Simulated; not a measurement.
# Band edges and screening of III-V honeycomb layers

How do lattice constant, gap, band edges against the vacuum and out-of-plane screening change with the elements?

**Method.** Plane waves with PAW datasets (the program's set soft_2), PBE with D3(BJ) or D4 dispersion as listed, spin-polarised where a moment is listed. Cell and atoms are relaxed, then single points with 18 Å of vacuum and a dipole correction give the bands along the symmetry path and the vacuum levels; the slope of the dipole p over the fields up to 0.1 V/Å along the normal (atoms held, so electronic screening alone; stronger fields, where run, are left out of the fit) is quoted as p/(ε₀AE), the thickness of a perfect conductor with the same dipole.

What came out:

```
         layer  upper / lower face  dispersion  moment (μB a cell)  a (Å)  gap (eV)  ionisation energy (eV)  affinity (eV)  work function (eV)  vacuum step (eV)  outer atoms apart (Å)  equivalent conductor (Å)
  honeycomb BP                flat          D3                   -   3.21      0.89                    5.11           4.22                   -              0.00                   0.00                      2.67
 honeycomb GaN                flat          D3                   -   3.21      2.18                    5.29           3.11                   -              0.00                   0.00                      2.58
 honeycomb BAs                flat          D3                   -   3.37      0.75                    4.90           4.14                   -              0.00                   0.00                      2.79
 honeycomb GaP              Ga / P          D3                   -   3.88      1.76                    4.93           3.17                   -             −0.81                   0.40                      3.05
 honeycomb AlP                flat          D3                   -   3.93      2.35                    5.35           3.00                   -             −0.01                   0.00                      3.05
honeycomb GaAs             Ga / As          D3                   -   4.02      1.23                    4.79           3.56                   -             −0.78                   0.59                      3.24
honeycomb AlAs             Al / As          D3                   -   4.04      1.80                    4.78           2.98                   -             −0.82                   0.46                      3.29
 honeycomb InP              In / P          D3                   -   4.20      1.14                    4.64           3.50                   -             −1.03                   0.50                      3.22
honeycomb InAs             In / As          D3                   -   4.34      0.86                    4.52           3.67                   -             −0.96                   0.67                      3.40
honeycomb InSb             In / Sb          D3                   -   4.65      0.76                    4.42           3.66                   -             −0.70                   0.77                      3.64
```

What this shows: The rows are sorted by lattice constant, from 3.21 Å (honeycomb BP) to 4.65 Å (honeycomb InSb). All of the 10 layers have a gap over 0.05 eV, from 0.75 eV (honeycomb BAs) to 2.35 eV (honeycomb AlP). The equivalent conductor thickness less the distance between the outer atoms runs from +2.6 to +3.0 Å. The gap shows no steady trend with the lattice constant. Ionisation energies on the upper face run from 4.42 eV (honeycomb InSb) to 5.35 eV (honeycomb AlP). Layers without a mirror or inversion between their faces carry a dipole and a step between the vacuum levels, largest in honeycomb InP, 1.03 eV.

Caveats: PBE gaps usually lie under quasiparticle gaps, and spin-orbit coupling and excitons are left out. The layers are built from prototypes, and no phonons were run to test their stability; OH-capped layers and open-shell layers run without spin are not listed. In the rows with elements from Sb on, spin-orbit coupling can change gaps by tenths of an eV. Edges and work functions are for the upper face; the vacuum step is the upper vacuum level less the lower. The table is a selection: not every member that was run is listed.

Measured cost of this study's runs, whether or not they are used above (PBE-D3(BJ), 2 atoms, cutoff 420 eV), on shared hosts:

| run | formula | k-mesh | hardware | runs | wall time |
| --- | --- | --- | --- | --- | --- |
| cell relaxation | BP; InAs; InSb | 12×12×1 | 2 threads of Arm Neoverse V1 | 3 | 9.5 to 50 s each |
| SCF, bands and DOS | BP; InAs; InSb | 12×12×1 to 18×18×1 | 2 threads of Arm Neoverse V1 | 3 | 5.2 to 14 s each |
| SCF and bands | BP; InAs; InSb | 12×12×1 to 18×18×1 | 2 threads of Arm Neoverse V1 | 6 | 5.6 to 14 s each |
| cell relaxation | various | 12×12×1 | 2 threads of Arm Neoverse V2 | 6 | 11 to 33 s each |
| SCF, bands and DOS | various | 12×12×1 to 18×18×1 | 2 threads of Arm Neoverse V2 | 6 | 5.3 to 8.6 s each |
| SCF and bands | various | 12×12×1 to 18×18×1 | 2 threads of Arm Neoverse V2 | 12 | 5.5 to 9.2 s each |
| cell relaxation | AlAs | 12×12×1 | 2 threads of Intel Xeon 6975P-C (Granite Rapids) | 1 | 18 s |
| SCF, bands and DOS | AlAs | 12×12×1 | 2 threads of Intel Xeon 6975P-C (Granite Rapids) | 1 | 4.9 s |
| SCF and bands | AlAs | 12×12×1 | 2 threads of Intel Xeon 6975P-C (Granite Rapids) | 2 | 3.9 to 4.2 s each |

[Logs are printed without paths, hosts, clocks, repeated set-up lines and the standing remarks that a program may print on its own settings, such as how far it seeks lower states.]
